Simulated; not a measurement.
# From LDA to G0W0: GeSO (1T monolayer (Janus))

How far does one-shot GW move the LDA gap of GeSO (1T monolayer (Janus))?

Program: an electronic-structure code. Level of theory: LDA, then G0W0 on it, plane waves, PAW. Results are calculated unless marked as measured.

## (1) The structure

The cell holds 3 atoms: 1 Ge, 1 O and 1 S. Its edges and angles: a = 2.986 Å, b = 2.986 Å, c = 32.100 Å, α = 90.0°, β = 90.0°, γ = 120.0°. Vacuum lies along c.

The start is a generated structure, not a measured one. The Coulomb interaction is cut off across the vacuum.

## (2) Relaxing the structure

A relaxation at this level of theory: leftover forces would pass straight into the levels.

This step: DFT, LDA, plane waves, PAW; PAW set soft_1.

The input, input.yaml:

```yaml
crystal:
  lattice:
    - [2.985621, 0.0, 0.0]
    - [-1.4928105, 2.5856236321, 0.0]
    - [0.0, 0.0, 32.1]
  atoms:
    - { symbol: Ge, position: [0.0, 0.0, 0.5] }
    - { symbol: O, position: [0.3333333333, 0.6666666667, 0.5377935] }
    - { symbol: S, position: [0.6666666667, 0.3333333333, 0.4622065] }
  periodic: [true, true, false]
kpoints:
  mp_grid: { grid: [9, 9, 1] }
hamiltonian:
  xc: lda
  pseudopotentials: { kind: paw, paw: { folder: soft_1 }, xc_functional: pbe }
scf:
  occupations: { method: fermi_dirac, width: 0.02 }
relax:
  f_tol: 0.01
  max_steps: 100
  cell: {}
```

Command:

```bash
dft run input.yaml --threads 4 --pin off --max-ram 17510MiB --backend cpu --events-out ev --progress --plain --runs-dir out
```

Numbers of over 12 decimals in the logs are rounded to 6 here.

The log of the run:

```text
Engine: dft, aarch64-unknown-linux-gnu
Pseudopotentials: kind: paw
Pseudopotential: Ge, paw, valence charge 14, recommended cutoff 420 eV (normal), soft_1/Ge.paw
Pseudopotential: O, paw, valence charge 6, recommended cutoff 420 eV (normal), soft_1/O.paw
Pseudopotential: S, paw, valence charge 6, recommended cutoff 420 eV (normal), soft_1/S.paw
Functional definition: SPW92
  exchange = slater_x
  correlation = pw_c
Crystal: 3 atoms, lattice volume = 247.802 Å³
Basis set: ecut = 420 eV, 4727 PW (Γ)
Bands: 17, of which v1, the nominal top of the filled ones, is band 13 counted from 1 (12 counted from 0)
Symmetry: 6 space group operations
Space group: P3m1 (ITA 156), of the structure as read, at distance tolerance 6.3e-5 Å
k-points: 12 of 81 (time reversal used)
Non-local potential: Ge, projectors of the file, l = 0: 2, l = 1: 2, l = 2: 3, l = 3: 1
Non-local potential: O, projectors of the file, l = 0: 2, l = 1: 2, l = 2: 1
Non-local potential: S, projectors of the file, l = 0: 2, l = 1: 2, l = 2: 1
PAW form: soft (Blöchl's): semilocal exchange-correlation on the pseudo side does not see the compensation charge
PAW frozen core: Ge, regenerated for the run's functional, and the local potential with it (the file was generated under x = pbe(κ = 0.804, μ = 0.219515), c = pbe(β = 0.066725))
PAW frozen core: O, regenerated for the run's functional, and the local potential with it (the file was generated under x = pbe(κ = 0.804, μ = 0.219515), c = pbe(β = 0.066725))
PAW frozen core: S, regenerated for the run's functional, and the local potential with it (the file was generated under x = pbe(κ = 0.804, μ = 0.219515), c = pbe(β = 0.066725))
PAW one-centre angular grid: Ge, 590 points (default); XC on 64 Gauss nodes
PAW one-centre angular grid: O, 110 points (default); XC on 64 Gauss nodes
PAW one-centre angular grid: S, 110 points (default); XC on 64 Gauss nodes
Initial density: superposition of atomic densities (neutral atoms: chi_scale 0, normalization atom)
Initial wavefunctions: pseudopotential atomic-orbital guess
Functional: x = slater, c = lda
SCF iter   1: F=—  HF=-5640.155576 eV  |F-HF|=—  |Δ(HF+E_count)|=         —  Δρ=4.63e-2  dr2=8.84e0  ethr=3.10e-3  ⟨swp⟩=16.9  Hψ=2207  notcnv=0
preconditioner: auto → Resta (q_TF=auto, 1.874 Å⁻¹)  ε∞=1.4  [insulator: Δε(μ)=1.949 eV  Ē_g=19.515 eV  σ=0.020 eV  W_gap=1.00  n_scr=18 (ndim 8)  ℏωp=12.0 eV  f_vac=0.808  D(μ)=0.00/eV (n_scr^D=0)  ε∞_Penn≈1.4  vacuum switching on, ρ_ref=2.8e-2 e/Å³]
SCF iter   2: F=—  HF=-5643.798081 eV  |F-HF|=—  |Δ(HF+E_count)|=    3.64e0  Δρ=1.02e-1  dr2=9.56e1  ethr=3.10e-3  ⟨swp⟩=8.1  Hψ=872  notcnv=0  recentre
preconditioner: auto → LDOS  [insulator: Δε(μ)=0.204 eV  Ē_g=17.794 eV  σ=0.020 eV  W_gap=0.58  n_scr=18 (ndim 8)  ℏωp=12.0 eV  f_vac=0.814  D(μ)=4.08/eV (n_scr^D=16)  ε∞_Penn≈1.5  β→1.0]
SCF iter   3: F=—  HF=-5639.215316 eV  |F-HF|=—  |Δ(HF+E_count)|=    4.58e0  Δρ=2.98e-2  dr2=3.76e0  ethr=3.10e-3  ⟨swp⟩=6.4  Hψ=849  notcnv=0
SCF iter   4: F=—  HF=-5638.654166 eV  |F-HF|=—  |Δ(HF+E_count)|=   5.61e-1  Δρ=8.86e-3  dr2=6.14e-1  ethr=3.10e-3  ⟨swp⟩=3.5  Hψ=491  notcnv=0
SCF iter   5: F=—  HF=-5638.565114 eV  |F-HF|=—  |Δ(HF+E_count)|=   8.91e-2  Δρ=2.38e-3  dr2=5.87e-2  ethr=2.36e-3  ⟨swp⟩=4.5  Hψ=495  notcnv=0
SCF iter   6: F=—  HF=-5638.559128 eV  |F-HF|=—  |Δ(HF+E_count)|=   5.99e-3  Δρ=1.03e-3  dr2=1.31e-2  ethr=2.26e-4  ⟨swp⟩=3.8  Hψ=439  notcnv=0
SCF iter   7: F=—  HF=-5638.558510 eV  |F-HF|=—  |Δ(HF+E_count)|=   6.18e-4  Δρ=3.60e-4  dr2=1.16e-3  ethr=5.05e-5  ⟨swp⟩=4.8  Hψ=412  notcnv=0
SCF iter   8: F=—  HF=-5638.558533 eV  |F-HF|=—  |Δ(HF+E_count)|=   2.32e-5  Δρ=7.83e-5  dr2=1.08e-4  ethr=4.45e-6  ⟨swp⟩=4.2  Hψ=446  notcnv=0
SCF iter   9: F=—  HF=-5638.558527 eV  |F-HF|=—  |Δ(HF+E_count)|=   5.77e-6  Δρ=2.45e-5  dr2=6.71e-6  ethr=4.14e-7  ⟨swp⟩=3.3  Hψ=453  notcnv=0
SCF iter  10: F=—  HF=-5638.558570 eV  |F-HF|=—  |Δ(HF+E_count)|=   4.23e-5  Δρ=7.07e-6  dr2=3.34e-7  ethr=2.58e-8  ⟨swp⟩=2.8  Hψ=426  notcnv=0
SCF iter  11: F=-5638.558570 eV  HF=-5638.558570 eV  |F-HF|=8.20e-9  |Δ(HF+E_count)|=   1.14e-7  Δρ=1.77e-6  dr2=9.63e-9  ethr=3.85e-10  ⟨swp⟩=8.2  Hψ=1114  notcnv=0
SCF 1 converged in 11 iterations: F = -5638.558570 eV  dr2 = 9.63e-9
  greatest PAW one-centre occupation: 0.999 electrons in one spin orbital (limit 2), on the Ge atom at site 0 (counted from 0), in its partial waves of l = 2
relax step   1: F+E_penalty+E_count = -5638.55856964 eV  Δ(F+E_penalty+E_count) = +0.000e0 eV  max|allowed force component| = 8.588e0 eV/Å  Δτ_max = 0.0000 Å  P = +14.356 N/m  Ω = 247.802 Å³  fix = [c, alpha, beta]  reactions: c +0.000 N/m  (11 SCF iters, dr2 threshold 1.00e-7 eV, accepted)
[... from here on, the SCF cycles and remarks between the steps are left out ...]
relax step   2: F+E_penalty+E_count = -5639.77641214 eV  Δ(F+E_penalty+E_count) = -1.218e0 eV  max|allowed force component| = 1.295e0 eV/Å  Δτ_max = 0.1532 Å  P = +0.696 N/m  Ω = 272.549 Å³  energy of the carried Pulay correction = -9.061e-3 eV  fix = [c, alpha, beta]  reactions: c +0.000 N/m  (9 SCF iters, dr2 threshold 3.00e-7 eV, accepted)
relax step   3: F+E_penalty+E_count = -5639.82256897 eV  Δ(F+E_penalty+E_count) = -4.616e-2 eV  max|allowed force component| = 1.346e-1 eV/Å  Δτ_max = 0.0501 Å  P = +0.409 N/m  Ω = 269.213 Å³  energy of the carried Pulay correction = -7.890e-3 eV  fix = [c, alpha, beta]  reactions: c +0.000 N/m  (8 SCF iters, dr2 threshold 3.00e-7 eV, accepted)
relax step   4: F+E_penalty+E_count = -5639.82304558 eV  Δ(F+E_penalty+E_count) = -4.766e-4 eV  max|allowed force component| = 1.888e-2 eV/Å  Δτ_max = 0.0040 Å  P = +0.155 N/m  Ω = 270.096 Å³  energy of the carried Pulay correction = -8.202e-3 eV  fix = [c, alpha, beta]  reactions: c +0.000 N/m  (5 SCF iters, dr2 threshold 3.00e-7 eV, accepted)
relax step   5: F+E_penalty+E_count = -5639.82296550 eV  Δ(F+E_penalty+E_count) = +8.008e-5 eV  max|allowed force component| = 7.597e-4 eV/Å  Δτ_max = 0.0005 Å  P = +0.006 N/m  Ω = 270.526 Å³  energy of the carried Pulay correction = -8.353e-3 eV  fix = [c, alpha, beta]  reactions: c +0.000 N/m  (5 SCF iters, dr2 threshold 3.89e-8 eV, accepted)
relax step   6: F+E_penalty+E_count = -5639.83606792 eV  Δ(F+E_penalty+E_count) = -1.310e-2 eV  max|allowed force component| = 5.199e-3 eV/Å  Δτ_max = 0.0000 Å  P = +0.254 N/m  Ω = 270.526 Å³  fix = [c, alpha, beta]  reactions: c +0.000 N/m  stress off target by 2.54e-1 N/m on what of the cell is left free  SCF on the basis re-selected at this cell (its energy is not comparable with the rows above)  (8 SCF iters)
relax step   7: F+E_penalty+E_count = -5639.83600735 eV  Δ(F+E_penalty+E_count) = +6.057e-5 eV  max|allowed force component| = 4.884e-4 eV/Å  Δτ_max = 0.0017 Å  P = +0.024 N/m  Ω = 271.345 Å³  energy of the carried Pulay correction = -2.821e-4 eV  fix = [c, alpha, beta]  reactions: c +0.000 N/m  (5 SCF iters, dr2 threshold 1.05e-7 eV, accepted)
relax step   8: F+E_penalty+E_count = -5639.83633505 eV  Δ(F+E_penalty+E_count) = -3.277e-4 eV  max|allowed force component| = 4.179e-4 eV/Å  Δτ_max = 0.0000 Å  P = +0.026 N/m  Ω = 271.345 Å³  fix = [c, alpha, beta]  reactions: c +0.000 N/m  stress off target by 2.55e-2 N/m on what of the cell is left free  SCF on the basis re-selected at this cell (its energy is not comparable with the rows above)  (8 SCF iters)
basis re-selected at this cell: Δ(F+E_penalty+E_count) = -3.277e-4 eV, ΔP = +0.002 N/m vs the last step (what re-selecting the basis moved, of the pressure what is left beyond the Pulay correction that the steps carried, after the strain that the cell walked since its last selection, with what the two solves' SCF thresholds leave and, on support functions, any second-order correction that the steps lacked; it is no m [...]
SCF converged after 8 iterations
Free energy (F): -5639.836335 eV
Harris-Foulkes:  -5639.836335 eV  (|F-HF|=3.55e-11)
Internal energy: -5639.836335 eV  (E = F + TS)
E sigma→0 (E₀):  -5639.836335 eV
Entropy (-TS):   -0.000000 eV (-0.000 meV/atom)
Fermi energy:    -5.847096 eV
--- Per-component energies (eV) ---
  E_band       = -530.388256
  E_kinetic    = 368.487160
  E_local      = -52802.363828  (includes V_loc(G=0)·N_el)
  E_nonlocal   = 317.077145
  E_hartree    = 26092.968414
  E_xc         = -229.191071
  E_vxc        = -238.338845  (∫ρ·V_xc dr)
  E_paw        = -2669.542679  (= ΣΔE_a)
  E_vpaw       = -361.187435  (= ΣTr[D̂ρ^β])
  E_aug_tail   = 0.000782  (compensation charges beyond the density's cutoff)
  E_ewald      = 23280.569296
  E_core_change = 2.158446  (= ΣΔE_core)
  E_smearing   = -0.000000  (= −TS)
  E_closure    = -0.000000  (closes the sum)
  Σ components = -5639.836335   (vs F -5639.836335, Δ=0.00e0)
--- Forces (eV/Å), atoms counted from 1 ---
  atom   1  Ge     0.00000000     0.00000000     0.00048620
  atom   2  O      0.00000000     0.00000000     0.00070479
  atom   3  S      0.00000000    -0.00000000    -0.00003137
  max |Σ_I F_I| component: 1.16e-3 eV/Å
--- 2D stress c σ (N/m, compression-positive) ---
        0.025526      -0.000000       0.000000
       -0.000000       0.025526      -0.000000
        0.000000      -0.000000       0.000000
  P = ½ c Tr σ = 0.0255 N/m
--- Relaxed structure (6 steps of the walk, 6 accepted, 2 SCFs on fresh bases) ---
  F+E_penalty+E_count = -5639.83633505 eV   max|allowed force component| = 4.179e-4 eV/Å   (the final SCF, on the basis selected at the relaxed cell)
  cell:  # Å, volume = 271.3446 Å³
    - [3.124228, 0, 0]
    - [-1.562114, 2.705661, 0]
    - [0, 0, 32.1]
  atoms:
    - { symbol: Ge, position: [0, 0, 0.505359] }
    - { symbol: O, position: [0.333333, 0.666667, 0.533590] }
    - { symbol: S, position: [0.666667, 0.333333, 0.461050] }
```

The job ended after 12 s (4 threads of Arm Neoverse V1, shared host; peak memory 0.47 GiB; 43 s of CPU time).

The steps of the relaxation:

```csv
step,energy less that of the first step (eV),largest force component (eV/Å),volume (Å³)
1,0.0000,8.5876,247.80
2,-1.2178,1.2953,272.55
3,-1.2640,0.1346,269.21
4,-1.2645,0.0189,270.10
5,-1.2644,0.0008,270.53
6*,-1.2775,0.0052,270.53
7,-1.2774,0.0005,271.34
8*,-1.2778,0.0004,271.34
```

Relaxation steps marked * repeat the geometry before them on a plane-wave basis chosen anew for their cell, so energy and pressure can jump there.

Forces are held to the 6 operations that the run works with; a distortion that breaks them can't arise in this run.

```csv
cell as run,before,after,change
a (Å),2.986,3.124,+4.6 %
b (Å),2.986,3.124,+4.6 %
```

The atoms that moved most (Å, along periodic axes as changes of fractional coordinates times the final cell, across vacuum about the mean position):

```csv
atom,dx,dy,dz,length
Ge1,0.000,0.000,0.172,0.172
O2,0.000,0.000,-0.135,0.135
S3,0.000,0.000,-0.037,0.037
```

Final coordinates:

```xyz
3
Lattice="3.1242 0.0000 0.0000 -1.5621 2.7057 0.0000 0.0000 0.0000 32.1000" Properties=species:S:1:pos:R:3
Ge    0.0000    0.0000   16.2220
O     0.0000    1.8038   17.1282
S     1.5621    0.9019   14.7997
```

## (3) The LDA band structure

The cheap functional maps the bands first; the places of the edges decide which points the dearer methods must see.

The cell differs from the one that the last finished run ended in (c 32.100 → 27.900 Å).

The input, input.yaml:

```yaml
crystal:
  lattice:
    - [3.1242280959, 0.0, 0.0]
    - [-1.5621140479, 2.7056608982, 0.0]
    - [0.0, 0.0, 27.9]
  atoms:
    - { symbol: Ge, position: [0.0, 0.0, 0.5092491062] }
    - { symbol: O, position: [0.3333333333, 0.6666666667, 0.5417298871] }
    - { symbol: S, position: [0.6666666667, 0.3333333333, 0.4582701129] }
  periodic: [true, true, false]
kpoints:
  mp_grid: { grid: [9, 9, 1] }
  band_path:
    path:
      - [0, 0, 0]
      - [0.5, 0, 0]
      - [0.3333333333333, 0.3333333333333, 0]
      - [0, 0, 0]
    npoints: 10
hamiltonian:
  xc: lda
  pseudopotentials: { kind: paw, paw: { folder: soft_1 }, xc_functional: pbe }
scf:
  occupations: { method: fermi_dirac, width: 0.02 }
  n_extra_bands: 5
output:
  eigenvalues: true
  forces: true
  stress: true
  write_density: true
  write_potential: true
  elf: true
  volumetric_format: npy
```

The log of the run:

```text
[...]
Crystal: 3 atoms, lattice volume = 235.842 Å³
Basis set: ecut = 420 eV, 4569 PW (Γ)
Bands: 18, of which v1, the nominal top of the filled ones, is band 13 counted from 1 (12 counted from 0)
Symmetry: 6 space group operations
[...]
k-points: 12 of 81 (time reversal used)
[...]
SCF iter   1: F=—  HF=-5641.167676 eV  |F-HF|=—  |Δ(HF+E_count)|=         —  Δρ=4.60e-2  dr2=5.11e0  ethr=3.10e-3  ⟨swp⟩=15.8  Hψ=2223  notcnv=0
[...]
SCF iter  10: F=-5639.836212 eV  HF=-5639.836212 eV  |F-HF|=3.06e-8  |Δ(HF+E_count)|=   4.60e-7  Δρ=4.63e-6  dr2=3.55e-8  ethr=3.85e-10  ⟨swp⟩=26.3  Hψ=2715  notcnv=0
SCF 1 converged in 10 iterations: F = -5639.836212 eV  dr2 = 3.55e-8
[...]
NSCF: frozen V_eff on 31 k-points
WARN: The output density's exchange-correlation potential varies sharply where the density is thin. Do not read a vacuum level from v_tot or v_xc, or from such a field of the output density. On a cell that repeats whose density bears no net charge and no dipole along the vacuum's axis use v_es (v_loc + v_h of the components); under efield.dipole_correction with no amplitude use v_es + v_field, which holds any externa [...]
SCF converged after 10 iterations
Free energy (F): -5639.836212 eV
[...]
Internal energy: -5639.836212 eV  (E = F + TS)
E sigma→0 (E₀):  -5639.836212 eV
Entropy (-TS):   -0.000000 eV (-0.000 meV/atom)
Fermi energy:    -5.847239 eV
[...]
--- Forces (eV/Å), atoms counted from 1 ---
  atom   1  Ge     0.00000000     0.00000000     0.00005315
  atom   2  O     -0.00000000    -0.00000000    -0.00022175
  atom   3  S      0.00000000     0.00000000     0.00007343
  max |Σ_I F_I| component: 9.52e-5 eV/Å
--- 2D stress c σ (N/m, compression-positive) ---
        0.025282       0.000000       0.000000
        0.000000       0.025282       0.000000
        0.000000       0.000000       0.000000
  P = ½ c Tr σ = 0.0253 N/m
--- Band table (eV; the first three rows and the last of 12) ---
  k-point 0: bands = [... 9 lower, -9.7955, -8.5523, -6.0859, -6.0859, -5.6224, -1.0449 (-1.0453°), -0.7130, 0.0028, ... 1 higher]
  k-point 1: bands = [... 9 lower, -9.9732, -8.4146, -7.2624, -6.2831, -5.0075, -1.1474 (-1.1474°), -0.6330 (-0.6353°), 0.3030, ... 1 higher]
  k-point 2: bands = [... 9 lower, -10.3926, -9.1037, -8.2200, -6.6924, -4.1944, -1.9423, -0.0937 (-0.0943°), 0.9235, ... 1 higher]
  k-point 11: bands = [... 9 lower, -11.8598, -11.4340, -8.4844, -7.8347, -3.7753, -0.6154, 0.6896, 1.5596, ... 1 higher]
  ° read free of the cell's end (the report's vacuum.weakly_bound_levels)
```

Elapsed: 4 s, on 4 threads; peak memory 0.46 GiB; 15 s of CPU time.

This step gave:

| Item | Value |
| --- | --- |
| filled bands | 13 |
| gap | 0.4636 eV |
| valence top at | Γ |
| conduction bottom at | Γ |
| least direct gap | 0.4635 eV |
| cell height | 27.9 Å |
| thickness between outer atoms | 2.329 Å |
| ionisation potential (top face) | 6.488 eV |
| electron affinity (top face) | 6.025 eV |

The gap is direct, at Γ.

Electronic bands along the path, in eV, zero at the top of the highest nominally filled band:

```csv
point,band 10,band 11,band 12,band 13,band 14,band 15,band 16,band 17
Γ,-3.71,-2.47,0.00,0.00,0.46,5.04,5.37,6.09
halfway,-4.42,-3.35,-2.10,-0.71,1.91,4.12,6.09,7.16
M,-5.04,-3.59,-2.01,-1.21,0.71,4.83,6.21,7.09
halfway,-5.78,-4.03,-2.24,-1.83,1.73,6.19,6.29,7.23
K,-5.77,-5.35,-2.40,-1.75,2.31,5.47,6.78,7.65
halfway,-5.02,-3.16,-2.27,-1.46,2.28,4.84,6.15,7.23
Γ,-3.71,-2.47,0.00,0.00,0.46,5.04,5.37,6.09
```

The electronic bands as a text plot (rows in eV, shown from -8.0 to 6.1 only):

```
    5.8 |+    ++++    ++++      +++ ++++   +++++++    +++++     +
    5.2 |+++++                ++        +++       ++       ++++++
    4.6 |     ++      ++++++++                      +++++++
    4.0 |       ++++++
    3.4 |
    2.9 |
    2.3 |                            ++++++++++++++++++++
    1.7 |     ++++++++            +++                    ++
    1.1 |   ++        ++++     +++                         ++
    0.5 |+++              +++++                              ++++
   -0.1 |*******                                           ******
   -0.7 |       ******                                   **  ***
   -1.2 |   **        **********                    *****  **
   -1.8 |     **  **********************************     **
   -2.4 |*********                 ******************************
   -3.0 |                                           **
   -3.6 |*****    *****************               **         ****
   -4.2 |   ********               **          ***       *******
   -4.8 |     ****  **********       ***   ****     *******
   -5.4 |         **          *****     ***  *********
   -5.9 |           ****           **********     **
   -6.5 |*****          **      ******************           ****
   -7.1 |     ****        ******                      *******
   -7.7 |         **                                **
         Γ                   M           K                      Γ
```

ELF in the ca plane at fractional y = 0.000, with atoms of Ge within 0.2 Å of it. It is the smooth field of the valence electrons, not physical close to the nuclei.

Values, 5 rows by 16 columns, each cell a mean:
```
0.00 0.00 0.00 0.00 0.00 0.01 0.07 0.25 0.29 0.23 0.10 0.01 0.00 0.00 0.00 0.00
0.00 0.00 0.00 0.00 0.00 0.06 0.46 0.68 0.42 0.35 0.30 0.04 0.00 0.00 0.00 0.00
0.00 0.00 0.00 0.00 0.00 0.10 0.63 0.78 0.38 0.38 0.45 0.08 0.00 0.00 0.00 0.00
0.00 0.00 0.00 0.00 0.00 0.03 0.31 0.56 0.40 0.32 0.21 0.03 0.00 0.00 0.00 0.00
0.00 0.00 0.00 0.00 0.00 0.00 0.03 0.17 0.28 0.22 0.09 0.01 0.00 0.00 0.00 0.00
```
Columns run along c (16.0 Å, from fractional 0.20 to 0.77 of the cell), rows up along a (3.1 Å). Atoms in or near the plane, at fractional coordinates: Ge at (0.51, 0.00).

Electrostatic potential energy in the ca plane at fractional y = 0.000, with atoms of Ge within 0.2 Å of it. With pseudopotentials it is smooth inside the atoms' cores, unlike the true potential.

Ten even steps from '0' (-27 eV) to '9' (0 eV), each cell a mean:
```
99999999999999999998861000058999999999999999
99999999999999999998774000378999999999999999
99999999999999999987666655689999999999999999
99999999999999999986456777789999999999999999
99999999999999999986556777789999999999999999
99999999999999999988776312578999999999999999
99999999999999999998872000168999999999999999
99999999999999999999860010047999999999999999
```
Columns run along c (16.0 Å, from fractional 0.20 to 0.77 of the cell; values clipped at the 3rd and 97th percentile), rows up along a (3.1 Å). Atoms in or near the plane, at fractional coordinates: Ge at (0.51, 0.00).

(Continued in part 2 of 2.)

[Paths, hosts, dates, memory and timing lines, banners, echoed tables and standing remarks are left out of the program output.]

[Logs are printed without paths, hosts, clocks, repeated set-up lines and the standing remarks that a program may print on its own settings, such as how far it seeks lower states.]

[Runs of the session that timed out or met a known fault of the program may be left out.]

[Cells called generated may have been cut or substituted from an entry of the Crystallography Open Database or the Materials Project.]

[Hosts, paths, dates, database ids (printed as entryN), source tags and the programs' standing remarks are cut or masked in the printed files.]
